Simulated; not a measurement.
# NaLiH2 (invented, alpha-NaFeO2 type): hot electrons and the phonons, part 3 of 3

Wanted: frequencies and pressure of NaLiH2 (invented, alpha-NaFeO2 type) with hot electrons and cold ions. The cell was relaxed beforehand at this level; its volume lies 15.2 % under that of the starting entry.

DFT LDA, scalar-relativistic, plane waves, PAW.

So far. Step 7 (Ground state, smearing width 0.7 eV, width 0.7 eV): Against step 5 (now smearing width 0.7 eV and width 0.7 eV), the free energy moves by -17.2 meV an atom, the gap on the ground-state mesh goes from 3.87 to 3.90 eV and the pressure goes from 0.00 to 0.48 GPa. The relaxed cell has a = 3.060, c = 15.058 Å (conventional setting).

### 10. Dispersion with thermal carriers, carrier screening no (continued)

Lowest modes at the softest wavevector of the mesh; phase exp(i q.(R + tau)). Modes at q = (0.500, 0.500, 0.500), with each element's share of the kinetic energy:

| mode | frequency (cm⁻¹) | Li % | Na % | H % |
| --- | --- | --- | --- | --- |
| 1 | 113.9 | 0 | 98 | 2 |
| 2 | 113.9 | 0 | 98 | 2 |
| 3 | 168.3 | 97 | 0 | 3 |
| 4 | 168.3 | 97 | 0 | 3 |
| 5 | 188.0 | 0 | 97 | 3 |
| 6 | 338.2 | 93 | 0 | 7 |

Displacements in mode 2 (113.9 cm⁻¹), the largest set to 1, in the home cell:
```
Li1  0.00  0.00  0.00
Na2 -1.00  0.42  0.00
H3   0.44 -0.19  0.00
H4   0.44 -0.19  0.00
```

Displacements in mode 5 (188.0 cm⁻¹), the largest set to 1, in the home cell:
```
Li1  0.00  0.00  0.00
Na2  0.00  0.00  1.00
H3   0.00  0.00 -0.55
H4   0.00  0.00 -0.55
```

The modes has structure finer than the step of the table below, so its rows give means over 50 cm⁻¹, whole bins alone (the curve runs from -10 to 1037 cm⁻¹). Peaks (cm⁻¹: height): H 727.4: 0.0296, 931.5: 0.0210; Li 227.0: 0.0198, 312.6: 0.0227, 345.5: 0.0256; Na 148.0: 0.0416, 227.0: 0.0184.

Phonopy on the run's constants, 21x21x21 mesh, Gaussian sigma 7.5 cm⁻¹. The modes by wavenumber; means over each step; values in 1/cm⁻¹/cell:

| wavenumber (cm⁻¹) | H | Li | Na |
| --- | --- | --- | --- |
| 50 | 5.1e-5 | 1.9e-4 | 7.2e-4 |
| 100 | 2.1e-4 | 8.7e-4 | 0.00579 |
| 150 | 4.1e-4 | 0.00273 | 0.0282 |
| 200 | 1.9e-4 | 0.00973 | 0.0135 |
| 250 | 1.5e-4 | 0.0128 | 0.00769 |
| 300 | 2.4e-4 | 0.0152 | 0.00129 |
| 350 | 2.9e-4 | 0.0166 | 0.00189 |
| 400 | 2.8e-5 | 9.1e-4 | 2.0e-4 |
| 450 | 0 | 0 | 0 |
| 500 | 0 | 0 | 0 |
| 550 | 1.9e-4 | 5.4e-6 | 6.0e-6 |
| 600 | 0.00351 | 7.2e-5 | 5.7e-5 |
| 650 | 0.00796 | 1.4e-4 | 7.3e-5 |
| 700 | 0.0232 | 9.7e-5 | 1.3e-4 |
| 750 | 0.0275 | 4.9e-5 | 1.4e-4 |
| 800 | 0.0131 | 2.3e-5 | 5.4e-5 |
| 850 | 0.00520 | 1.5e-5 | 1.4e-5 |
| 900 | 0.0135 | 8.3e-5 | 1.2e-5 |
| 950 | 0.0198 | 3.1e-4 | 7.0e-5 |
| 1000 | 0.00443 | 1.6e-4 | 5.8e-5 |

Harmonic mean-square displacement, third of the trace. U eq, by row:

| T (K) | Li1 U_eq (Å²) | Na2 U_eq (Å²) | H3 U_eq (Å²) | H4 U_eq (Å²) |
| --- | --- | --- | --- | --- |
| 0 | 0.00936 | 0.0045 | 0.0223 | 0.0223 |
| 100 | 0.01051 | 0.00598 | 0.02292 | 0.02292 |
| 300 | 0.01944 | 0.01379 | 0.02663 | 0.02663 |
| 600 | 0.03609 | 0.02672 | 0.03763 | 0.03763 |

U (Cartesian) at 300 K (Å²), principal values of the symmetric part by kind of site:

| atom | atoms with these values | low | middle | high | mean |
| --- | --- | --- | --- | --- | --- |
| Li1 | 1 | 0.0156 | 0.0214 | 0.0214 | 0.0194 |
| Na2 | 1 | 0.0129 | 0.0129 | 0.0155 | 0.0138 |
| H3 | 2 | 0.0258 | 0.0270 | 0.0270 | 0.0266 |

In full for Li1:

```
0.0214 0.0000 0.0000
0.0000 0.0214 0.0000
0.0000 0.0000 0.0156
```

Transverse modes. Infrared lines, with heights relative to the strongest:

| position (cm⁻¹) | label | IR intensity ((D/A)^2/amu), degenerate modes summed, relative |
| --- | --- | --- |
| 192 | Eu | 1.5 |
| 388 | A2u | 0.6 |
| 568 | Eu | 100 |
| 644 | A2u | 43 |
| 699 | Eg | 0.0 |
| 973 | A1g | 0.0 |

### 11. Dispersion with thermal carriers, carrier screening yes

input.yaml

```yaml
crystal:
  lattice:
    - [1.5301926312, 0.8834572857, 5.0194818937]
    - [-1.5301926312, 0.8834572857, 5.0194818937]
    - [0.0, -1.7669140969, 5.0194819772]
  atoms:
    - { symbol: Li, position: [1.0, 0.0, 0.0] }
    - { symbol: Na, position: [0.5, 0.5, 0.5] }
    - { symbol: H, position: [0.2608989588, 0.2608989588, 0.2608989588] }
    - { symbol: H, position: [0.7391010412, 0.7391010412, 0.7391010412] }
kpoints:
  mp_grid: { grid: [16, 16, 16] }
hamiltonian:
  xc: lda
scf:
  occupations: { method: fermi_dirac, width: 0.2 }
  n_extra_bands: 10
output:
  eigenvalues: true
phonons:
  method: dfpt
  qmesh: [2, 2, 2]
  temperatures: { t_max: 1000, t_step: 50 }
  qpath:
    path:
      - [[0.0, 0.0, 0.0], [0.5, 0.5, 0.5], [0.81268134, 0.18731866, 0.5]]
      - [[0.5, -0.18731866, 0.18731866], [0.5, 0.0, 0.0], [0.0, 0.0, 0.0], [0.34365933, -0.34365933, 0.0]]
      - [[0.65634067, 0.0, 0.34365933], [0.5, 0.0, 0.5], [0.0, 0.0, 0.0]]
    npoints: 10
  carrier_screening: true
```

Command:

```bash
$ dft run input.yaml --threads 4 --pin off --max-ram 8192MiB --backend cpu --events-out ev --progress --plain --runs-dir out
```

Numbers of over 12 decimals in the logs are rounded to 6 here.

The log of the run:

```text
[...]
Crystal: 4 atoms, lattice volume = 40.714 Å³
Basis set: ecut = 420 eV, 803 PW (Γ), exchange–correlation on 72×72×72 points (8 copies of the dense FFT grid, shifted against one another)
Bands: 17, of which v1, the nominal top of the filled ones, is band 7 counted from 1 (6 counted from 0)
Symmetry: 12 space group operations
k-points: 417 of 4096
[...]
568.11      2            93.9203
        699.27      2             0.0000
        972.84      1             0.0000
        996.99      1            41.2521
  the carriers of the deck's filling screen more than half of the dipole–dipole term, in a medium of the cell's mean ε∞, within 1.16e-2 Å⁻¹ of Γ, 6.44e-3 of the lattice's Debye wave vector; it is laid as they screen it
--- Phonons (arbitrary-q DFPT): 4 irreducible q on the 2×2×2 mesh ---
[...]
interpolated dispersion: 74 rows × 12 modes
[...]
[key lines of the parts left out:]
SCF converged after 8 iterations
Free energy (F): -1700.721536 eV
Fermi energy:    3.178160 eV
```

Elapsed: 7.1 min, on 4 threads of Arm Neoverse V2, shared host; peak memory 2.6 GiB; 28 min of CPU time.

Numbers from this step:

| Property | Result |
| --- | --- |
| highest frequency | 1021 cm⁻¹ |
| mean frequency | 509.4 cm⁻¹ |
| phonon gap | 387.9, 568.1 cm⁻¹, widest gap in the spectrum |
| Debye temperature moment2 | 1094 K, from the second moment of the spectrum |
| log mean frequency | 408 cm⁻¹ |

For the highest frequency, step 10 gave 997 cm⁻¹; this run, with with carrier screening, gives 1021 cm⁻¹ (+2 %).

### 12. Results

```yaml
fermi_dirac_width_x_as_an_electron_temperature_ev_first_and_last: 0.05 and 0.7
electron_temperature_k_first_and_last: 580 and 8123
pressure_change_gpa_first_and_last: 0 and 0.476
gap_between_the_band_sets_ev_first_and_last: 3.874 and 3.905
fermi_level_valence_top_ev_first_and_last: 1.992 and 2.090
largest_force_component_ev_a_first_and_last: 1.00e-4 and 0.0277
highest_gamma_mode_cm_minus1_first_and_last: 972.8 and 942.3
lowest_optical_gamma_mode_cm_minus1_first_and_last: 191.5 and 192.8
```

What this shows: With a Fermi–Dirac width of 0.7 eV the highest zone-centre frequency falls by 3.1 %. The highest zone-centre frequency goes from 973 to 942 cm⁻¹ at the last point. At the last point the carriers raise the mean pressure on the clamped cell by 0.5 GPa. Frequencies are ranked by size, not followed by pattern, so where modes cross a single mode can soften far more than these figures show. In the members of the series only the zone centre was solved for the phonons. The ions stay cold while the electrons are hot. The structure was built on a prototype and is not known to exist; its stability against other structures was not tested.

[Launcher and loader lines and one remark on files are left out of these logs.]

[Logs are printed without paths, hosts, clocks, repeated set-up lines and the standing remarks that a program may print on its own settings, such as how far it seeks lower states.]

[Hosts, paths, dates, database ids (printed as entryN), source tags and the programs' standing remarks are cut or masked in the printed files.]
